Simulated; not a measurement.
# Calculated records

**Stack of 2H-WS2 under blue phosphorene, upper layer turned by 180° in a perpendicular field**

The cell holds 5 atoms: 2 S, 1 W and 2 P. Its edges and angles: a = 3.193 Å, b = 3.193 Å, c = 25.494 Å, α = 90.0°, β = 90.0°, γ = 120.0°. Regions: layer 1: 2H-WS2, 3 atoms (2 S and 1 W); layer 2: blue phosphorene, 2 atoms (2 P). Vacuum lies along c.

| Quantity | Value |
| --- | --- |
| method | plane-wave DFT, PBE-D3(BJ), built-in PAW (and 1 further level or step) |
| program | unnamed code |
| settings of one run | cutoff 420 eV, 18×18×1 k-mesh, smearing width 0.02585 eV, 2 layers, stack of 2H-WS2 under blue phosphorene, upper layer turned by 180°, PAW set soft 2 |
| cost | 4 runs, 2.7 min in all on 2 threads of Arm Neoverse V1, shared host (the runs of this entry) |
| notes | The program’s warnings: xc potential rough in thin density. Semilocal functionals give gaps that are too small, and excitons are not included. Spin-orbit coupling is left out, which matters for the bands of elements this heavy. |
| gap without field | 1.20 eV |
| ionisation energy, upper face | 5.36 eV |
| electron affinity, upper face | 4.16 eV |
| step between the vacuum levels | -0.0586 eV |
| equivalent conductor thickness, atoms held | 8.96 Å |

The induced dipole equals that of a perfect conductor 8.96 Å thick, while the outer atoms lie 7.49 Å apart; an out-of-plane ε follows only once a thickness t is chosen, by 1 − 1/ε = 8.96 Å / t. The two faces differ: the vacuum level above lies 0.06 eV lower than the one below.

## Stack of 2H-WTe2 under honeycomb BAs, upper layer turned by 180° in a perpendicular field

The cell holds 5 atoms: 2 Te, 1 W, 1 As and 1 B. Its edges and angles: a = 3.430 Å, b = 3.430 Å, c = 25.170 Å, α = 90.0°, β = 90.0°, γ = 120.0°. Regions: layer 1: 2H-WTe2, 3 atoms (2 Te and 1 W); layer 2: honeycomb BAs, 2 atoms (1 As and 1 B). Vacuum lies along c.

| Quantity | Value |
| --- | --- |
| method | plane-wave DFT, PBE-D3(BJ), built-in PAW (and 1 further level or step) |
| program | unnamed code |
| settings of one run | cutoff 420 eV, 18×18×1 k-mesh, smearing width 0.02585 eV, 2 layers, stack of 2H-WTe2 under honeycomb BAs, upper layer turned by 180°, PAW set soft 2 |
| cost | 4 runs, 5.2 min in all on 2 threads of Arm Neoverse V1, shared host (the runs of this entry) |
| notes | The program’s warnings: xc potential rough in thin density. Semilocal functionals give gaps that are too small, and excitons are not included. Spin-orbit coupling is left out, which matters for the bands of elements this heavy. |
| gap without field | 0.134 eV |
| ionisation energy, upper face | 4.46 eV |
| electron affinity, upper face | 4.33 eV |
| step between the vacuum levels | -0.0236 eV |
| equivalent conductor thickness, atoms held | 9.45 Å |

The induced dipole equals that of a perfect conductor 9.45 Å thick, while the outer atoms lie 7.17 Å apart; an out-of-plane ε follows only once a thickness t is chosen, by 1 − 1/ε = 9.45 Å / t. The two faces differ: the vacuum level above lies 0.02 eV lower than the one below.

[Hosts, paths, dates, database ids (printed as entryN), source tags and the programs' standing remarks are cut or masked in the printed files.]

[Maps of the electrostatic potential energy from the program leave out the sawtooth potential of an applied field or a dipole correction, so their vacuum need not be flat; planar profiles and work functions include it.]
